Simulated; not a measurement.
System: PtC (model cell, started as zinc blende), space group F-43m.

```xyz
2
Lattice="0.0000 2.3588 2.3588 2.3588 0.0000 2.3588 2.3588 2.3588 0.0000" Properties=species:S:1:pos:R:3 pbc="T T T"
Pt    0.0000    0.0000    0.0000
C     1.1794    1.1794    1.1794
```

Computed with an electronic-structure code: DFT PBE, scalar-relativistic, plane waves, PAW. Run with cutoff 420 eV, 16×16×16 k-mesh, Methfessel-Paxton occupations, smearing width 0.15 eV. With no gap, or one that is small against the smearing, the frequencies hang on the k mesh and the smearing, most of all near Kohn anomalies. Spin-orbit coupling is left out, which can matter for the heavy elements here. The starting cell was built on a prototype and not taken from a measurement, so the phase need not exist.

Patterns of degenerate modes are one choice out of their space.

**Question.** What does the calculation give for the vibrational modes at Γ?

2 atoms give 6 modes, of which three are translations at zero and 3 are optical. In the optical mode the centre of mass rests, so C takes the share M(Pt)/(M(C) + M(Pt)) = 94 % of the kinetic energy. The highest mode in this list at Γ lies at 536.6 cm⁻¹.

Modes at Γ, with each element's share of the kinetic energy:

| mode | frequency (cm⁻¹) | symmetry | Pt % | C % |
| --- | --- | --- | --- | --- |
| 1 | 0.0 | acoustic | 94 | 6 |
| 2 | 0.0 | acoustic | 94 | 6 |
| 3 | 0.0 | acoustic | 94 | 6 |
| 4 | 536.6 | T2 | 6 | 94 |
| 5 | 536.6 | T2 | 6 | 94 |
| 6 | 536.6 | T2 | 6 | 94 |

Displacements in mode 4 (536.6 cm⁻¹), the largest set to 1:
```
Pt1  0.00 -0.06  0.00
C2   0.00  1.00  0.00
```

Run time: 15 s on 4 threads of Arm Neoverse V1, shared host (DFPT phonons, PBE, PtC, 2 atoms, k-mesh 16×16×16, cutoff 420 eV).

[Logs are printed without paths, hosts, clocks, repeated set-up lines and the standing remarks that a program may print on its own settings, such as how far it seeks lower states.]

[Hosts, paths, dates, database ids (printed as entryN), source tags and the programs' standing remarks are cut or masked in the printed files.]
